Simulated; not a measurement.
# Hf2CO2 (MXene monolayer): G0W0 under other settings

A base run on Hf2CO2 (MXene monolayer), then changed inputs.

Calculated with an electronic-structure code; G0W0 on PBE, plane waves, PAW; PAW set soft_1.

## Step 1: Set-up

The cell holds 5 atoms: 1 C, 2 Hf and 2 O. Cell: a = 3.275 Å, b = 3.275 Å, c = 32.500 Å, α = 90.0°, β = 90.0°, γ = 120.0°. It derives from C1Hf2O2. Vacuum lies along c.

The structure was relaxed with PBE. The runs that relaxed it are not among those shown. Spin-orbit coupling is left out unless a step names it. The Coulomb interaction is cut off across the vacuum.

## Step 2: The base run: 9×9×1 mesh, 206 empty bands, screening to 45 eV, PAW set soft_1 files

Now the one-shot GW correction: screening in the RPA, then the self-energy of the levels asked for. This step takes PAW set soft_1 files.

File input.yaml:

```yaml
crystal:
  lattice:
    - [3.2745660404, 0.0, 0.0]
    - [-1.6372830202, 2.8358573773, 0.0]
    - [0.0, 0.0, 32.5]
  atoms:
    - { symbol: C, position: [0.0, 0.0, 0.5] }
    - { symbol: Hf, position: [0.3333333333, 0.6666666667, 0.5424288246] }
    - { symbol: Hf, position: [0.6666666667, 0.3333333333, 0.4575711754] }
    - { symbol: O, position: [0.6666666667, 0.3333333333, 0.5711778524] }
    - { symbol: O, position: [0.3333333333, 0.6666666667, 0.4288221476] }
  periodic: [true, true, false]
kpoints:
  mp_grid: { grid: [9, 9, 1] }
hamiltonian:
  xc: pbe
  pseudopotentials: { kind: paw, paw: { folder: soft_1 } }
scf:
  occupations: { method: fixed }
gw:
  n_empty_bands: 206
  ecut_chi: 45.0
  qp_bands: [v2, c2]
  qp_kpoints: band_edges
  screening: { model: contour_deformation }
```

Launch:

```bash
$ dft run input.yaml --threads 2 --pin off --max-ram 73728MiB --backend cuda --events-out ev --progress --plain --runs-dir out --devices 1 --max-vram 13GiB
```

Numbers of over 12 decimals in the logs are rounded to 6 here.

The log of the run:

```text
GPUs: using 1 of 1 available (devices: 1).
Engine: dft, x86_64-unknown-linux-gnu
Pseudopotentials: kind: paw
Pseudopotential: C, paw, valence charge 4, recommended cutoff 420 eV (normal), soft_1/C.paw
Pseudopotential: Hf, paw, valence charge 26, recommended cutoff 420 eV (normal), soft_1/Hf.paw
Pseudopotential: O, paw, valence charge 6, recommended cutoff 420 eV (normal), soft_1/O.paw
Functional definition: PBE
  parameter kappa = 0.804
  parameter beta = 0.066725
  exchange = pbe_x(kappa = kappa, mu = beta*pi^2/3)
  correlation = pbe_c(beta = beta)
device memory: the entry about to start is reckoned to put 2.9 GiB on a device that reports 61.8 GiB free (of which the cap on the GPU budget leaves the run 13.0 GiB)
GPU FFT provider: cuFFT
GPU libraries: cuBLAS 13.8.2, cuFFT 12.4.0, cuSOLVER 12.3.4
Crystal: 5 atoms, lattice volume = 301.802 Å³
Basis set: ecut = 420 eV, 6049 PW (Γ)
Bands: 41, of which v1, the nominal top of the filled ones, is band 34 counted from 1 (33 counted from 0)
Symmetry: 12 space group operations
Space group: P-3m1 (ITA 164), of the structure as read, at distance tolerance 6.7e-5 Å
k-points: 12 of 81
Non-local potential: C, projectors of the file, l = 0: 2, l = 1: 2, l = 2: 1
Non-local potential: Hf, projectors of the file, l = 0: 3, l = 1: 2, l = 2: 2, l = 3: 3
Non-local potential: O, projectors of the file, l = 0: 2, l = 1: 2, l = 2: 1
PAW form: soft (Blöchl's): semilocal exchange-correlation on the pseudo side does not see the compensation charge
PAW one-centre angular grid: C, 110 points (default); XC on 64 Gauss nodes
PAW one-centre angular grid: Hf, 590 points (default); XC on 64 Gauss nodes
PAW one-centre angular grid: O, 110 points (default); XC on 64 Gauss nodes
Initial density: superposition of atomic densities (neutral atoms: chi_scale 0, normalization atom)
Initial wavefunctions: pseudopotential atomic-orbital guess
GPU buffer pool allocated for 129600 grid points (all kernels)
GPU transforms: local potential and band sums: pruned to the plane-wave sphere, on 24×24×225
Functional: x = pbe(κ = 0.804, μ = 0.219515), c = pbe(β = 0.066725)
SCF iter   1: F=—  HF=-32843.032787 eV  |F-HF|=—  |Δ(HF+E_count)|=         —  Δρ=7.94e-2  dr2=2.40e1  ethr=3.10e-3  ⟨swp⟩=6.2  Hψ=2376  notcnv=0  defer=57
preconditioner: auto → Resta (q_TF=auto, 2.128 Å⁻¹)  ε∞=2.0  [insulator: Δε(μ)=3.229 eV  Ē_g=17.342 eV  n_scr=22 (ndim 8)  ℏωp=17.1 eV  f_vac=0.761  ε∞_Penn≈2.0  vacuum switching on, ρ_ref=2.2e-2 e/Å³]
SCF iter   2: F=—  HF=-32837.406207 eV  |F-HF|=—  |Δ(HF+E_count)|=    5.63e0  Δρ=4.18e-2  dr2=3.50e0  ethr=3.10e-3  ⟨swp⟩=5.0  Hψ=1619  notcnv=0  defer=54
SCF iter   3: F=—  HF=-32836.669091 eV  |F-HF|=—  |Δ(HF+E_count)|=   7.37e-1  Δρ=1.22e-2  dr2=4.20e-1  ethr=3.10e-3  ⟨swp⟩=2.8  Hψ=983  notcnv=0  defer=52
[...]
E_nonlocal   = 253.064767
  E_hartree    = 147187.087247
  E_xc         = -723.012409
  E_vxc        = -750.005998  (∫ρ·V_xc dr)
  E_paw        = -15823.596944  (= ΣΔE_a)
  E_vpaw       = -219.111247  (= ΣTr[D̂ρ^β])
  E_aug_tail   = 0.001622  (compensation charges beyond the density's cutoff)
  E_ewald      = 131389.880616
  E_smearing   = -0.000000  (= −TS)
  E_closure    = 0.000000  (closes the sum)
  Σ components = -32836.600543   (vs F -32836.600543, Δ=0.00e0)
--- Band table (eV; the first three rows and the last of 12) ---
  k-point 0: bands = [... 30 lower, -9.5764, -6.7191, -5.3371, -5.3371, -3.0973, -3.0973, -2.7466, -1.4418 (-1.4418°), ... 3 higher]
  k-point 1: bands = [... 30 lower, -9.3770, -6.4975, -6.2576, -5.7406, -3.2767, -2.5909, -2.4715, -1.3859 (-1.3859°), ... 3 higher]
  k-point 2: bands = [... 30 lower, -9.1838, -7.6099, -6.4120, -6.2881, -3.7550, -1.9435, -1.8664, -1.1890, ... 3 higher]
  k-point 11: bands = [... 30 lower, -9.2183, -7.8028, -7.7569, -7.7569, -2.7690, -1.7846, -1.7846, -0.8678, ... 3 higher]
  ° read free of the cell's end (the report's vacuum.weakly_bound_levels)
--- G₀W₀: contour deformation, 7 samples at zero and on the imaginary axis and 2 off it, 81 q-points, 206 empty bands' worth ---
  eigenvalues of the whole cell's RPA ε∞ on this k-mesh (on a slab, of 1 + 4πα/V) = 1.1660, 3.1391, 3.1391; static W/v taken at q = 0 is 0.525467
  gw.qp_kpoints: band_edges: 8 of 12 stored k-points solved, in 1 pass; an edge of the gap read off the rows below is read off those points alone
    valence top: of the k-points left out ik 5 came nearest to being solved in a further pass, in band 34 (counted from 1, as in the quasiparticle table): it holds the edge there only if its correction is more favourable than any solved in that band by at least 0.905 eV; those differ by 0.263 eV
    conduction bottom: of the k-points left out ik 7 came nearest to being solved in a further pass, in band 35 (counted from 1, as in the quasiparticle table): it holds the edge there only if its correction is more favourable than any solved in that band by at least 0.562 eV; those differ by 0.150 eV
    ik  band        ε_KS         Σx   Σc(E_QP)       V_xc       Z   E_QP_lin       E_QP  E_QP is
     0    33     -5.3371   -19.6780     2.0635   -17.6636  0.7533    -5.2880    -5.2879  root
     0    34     -5.3371   -19.6780     2.0635   -17.6636  0.7533    -5.2880    -5.2879  root
     0    35     -3.0973   -11.6656    -4.1336   -16.8287  0.7645    -2.0318    -2.0679  root
     0    36     -3.0973   -11.6656    -4.1336   -16.8287  0.7645    -2.0318    -2.0679  root
     1    33     -6.2576   -19.2121     2.2021   -16.9277  0.7447    -6.3402    -6.3399  root
     1    34     -5.7406   -19.0325     1.9224   -17.1208  0.7519    -5.7299    -5.7299  root
     1    35     -3.2767   -11.7691    -3.8911   -16.6286  0.7638    -2.2768    -2.3083  root
     1    36     -2.5909   -12.1097    -4.1662   -17.3367  0.7544    -1.4865    -1.5300  root
[...]
10    33     -7.6557   -20.4530     3.2257   -17.0419  0.7186    -7.8421    -7.8410  root
    10    34     -7.2917   -20.8371     3.2246   -17.3983  0.7294    -7.5070    -7.5059  root
    10    35     -3.0998   -12.0141    -3.9044   -16.9307  0.7558    -2.0486    -2.0877  root
    10    36     -1.8093   -11.3325    -4.5662   -16.9569  0.7416    -0.7081    -0.7511  root
[key lines of the parts left out:]
SCF converged after 11 iterations
Free energy (F): -32836.600543 eV
Fermi energy:    -5.337070 eV
```

The job ended after 33 s (1 × NVIDIA H100 80GB HBM3 (shared by 6 runs) with 2 threads of AMD EPYC 7R13 (Zen 3), shared host; peak memory 1.5 GiB; 47 s of CPU time).

The column dr2 measures how far the density is from self-consistency, as an energy; F and HF (Harris–Foulkes) agree once it is small.

Numbers from this step:

* bands summed: 240
* plane waves in the screening matrix: 197
* q-points in the mesh: 81
* G0W0 gap on the mesh: 1.846 eV
* k of the valence top: 0, 0, 0
* k of the conduction bottom: 0, 0.4444, 0
* starting gap on the mesh: 1.016 eV
* Z at the valence top: 0.7533
* Z at the conduction bottom: 0.7652
* least direct G0W0 gap on the computed points: 3.140 eV

The gap on the mesh goes from 1.02 eV to 1.85 eV, a correction of +0.83 eV. Between the two edge states, bare exchange in place of the xc potential would open the gap by 5.88 eV, and correlation takes back 5.05 eV.

## Step 3: Variant: frequency model

input.yaml, as its differences from that of step 2:

```diff
@@ -24,2 +24,2 @@
   qp_kpoints: band_edges
-  screening: { model: contour_deformation }
+  screening: { model: godby_needs }
```

The log of the run:

```text
GPUs: using 1 of 1 available (devices: 1).
[...]
GPU FFT provider: cuFFT
GPU libraries: cuBLAS 13.8.2, cuFFT 12.4.0, cuSOLVER 12.3.4
Crystal: 5 atoms, lattice volume = 301.802 Å³
Basis set: ecut = 420 eV, 6049 PW (Γ)
Bands: 41, of which v1, the nominal top of the filled ones, is band 34 counted from 1 (33 counted from 0)
[... 1 set-up line as in the run before ...]
[...]
k-points: 12 of 81
[...]
GPU buffer pool allocated for 129600 grid points (all kernels)
[...]
SCF iter   1: F=—  HF=-32843.032787 eV  |F-HF|=—  |Δ(HF+E_count)|=         —  Δρ=7.94e-2  dr2=2.40e1  ethr=3.10e-3  ⟨swp⟩=6.2  Hψ=2376  notcnv=0  defer=57
[...]
SCF iter  11: F=-32836.600543 eV  HF=-32836.600543 eV  |F-HF|=2.40e-9  |Δ(HF+E_count)|=   2.67e-8  Δρ=1.01e-6  dr2=2.63e-9  ethr=6.95e-11  ⟨swp⟩=5.8  Hψ=1661  notcnv=0
SCF 1 converged in 11 iterations: F = -32836.600543 eV  dr2 = 2.63e-9
[...]
NSCF: frozen V_eff on 12 k-points
[...]
G₀W₀ screening: q 1/12
[... further progress lines ...]
[...]
SCF converged after 11 iterations
Free energy (F): -32836.600543 eV
[...]
Internal energy: -32836.600543 eV  (E = F + TS)
E sigma→0 (E₀):  -32836.600543 eV
Fermi energy:    -5.337070 eV
[...]
--- Band table (eV; the first three rows and the last of 12) ---
  k-point 0: bands = [... 30 lower, -9.5764, -6.7191, -5.3371, -5.3371, -3.0973, -3.0973, -2.7466, -1.4418 (-1.4418°), ... 3 higher]
  k-point 1: bands = [... 30 lower, -9.3770, -6.4975, -6.2576, -5.7406, -3.2767, -2.5909, -2.4715, -1.3859 (-1.3859°), ... 3 higher]
  k-point 2: bands = [... 30 lower, -9.1838, -7.6099, -6.4120, -6.2881, -3.7550, -1.9435, -1.8664, -1.1890, ... 3 higher]
  k-point 11: bands = [... 30 lower, -9.2183, -7.8028, -7.7569, -7.7569, -2.7690, -1.7846, -1.7846, -0.8678, ... 3 higher]
  ° read free of the cell's end (the report's vacuum.weakly_bound_levels)
--- G₀W₀: ω_p = 42.8373 eV, 81 q-points, 206 empty bands' worth ---
[...]
GN-PPA: 1078568/3445321 pairs with Re ω̃² < 0 across q-mesh
[...]
0    33     -5.3371   -19.6780     2.0585   -17.6636  0.8070    -5.2929    -5.2929  root
     0    34     -5.3371   -19.6780     2.0585   -17.6636  0.8070    -5.2929    -5.2929  root
     0    35     -3.0973   -11.6656    -4.0828   -16.8287  0.8274    -2.0103    -2.0171  root
     0    36     -3.0973   -11.6656    -4.0828   -16.8287  0.8274    -2.0103    -2.0171  root
     1    33     -6.2576   -19.2121     2.1565   -16.9277  0.8083    -6.3856    -6.3855  root
     1    34     -5.7406   -19.0325     1.8957   -17.1208  0.8092    -5.7566    -5.7566  root
     1    35     -3.2767   -11.7691    -3.8472   -16.6286  0.8256    -2.2587    -2.2644  root
     1    36     -2.5909   -12.1097    -4.0726   -17.3367  0.8230    -1.4288    -1.4365  root
[...]
10    33     -7.6557   -20.4530     3.1371   -17.0419  0.8004    -7.9301    -7.9296  root
    10    34     -7.2917   -20.8371     3.1563   -17.3983  0.8026    -7.5746    -7.5742  root
    10    35     -3.0998   -12.0141    -3.8269   -16.9307  0.8213    -2.0035    -2.0101  root
    10    36     -1.8093   -11.3325    -4.4358   -16.9569  0.8214    -0.6123    -0.6206  root
```

Elapsed: 41 s, on 1 × NVIDIA H100 80GB HBM3 (shared by 6 runs) with 2 threads; peak memory 1.8 GiB.

The G0W0 gap on the mesh is 1.882 eV.

Against the base:

```
        setting                 base       variant
frequency model  contour deformation  plasmon pole
```

```
                                    quantity  variant   base
                    starting gap on the mesh    1.016  1.016
                        G0W0 gap on the mesh    1.882  1.846
least direct G0W0 gap on the computed points    3.217  3.140
                        Z at the valence top    0.807  0.753
                  Z at the conduction bottom    0.822  0.765
```

## Step 4: Outcome

- base: 1.85 eV, 33 s
- frequency model: 1.88 eV, 41 s

What this shows: Frequency model: the gap moves by +0.04 eV. All runs here use a coarse mesh and modest cutoffs; they test settings and are not final values. The mesh in the plane is coarse for a sheet; gap and any exciton binding can still move on denser ones. The many-body steps are scalar-relativistic: spin-orbit coupling is not in them.

[Paths, hosts, dates, memory and timing lines, banners, echoed tables and standing remarks are left out of the program output.]

[Logs are printed without paths, hosts, clocks, repeated set-up lines and the standing remarks that a program may print on its own settings, such as how far it seeks lower states.]

[Runs of the session that timed out or met a known fault of the program may be left out.]

[Cells called generated may have been cut or substituted from an entry of the Crystallography Open Database or the Materials Project.]

[Hosts, paths, dates, database ids (printed as entryN), source tags and the programs' standing remarks are cut or masked in the printed files.]
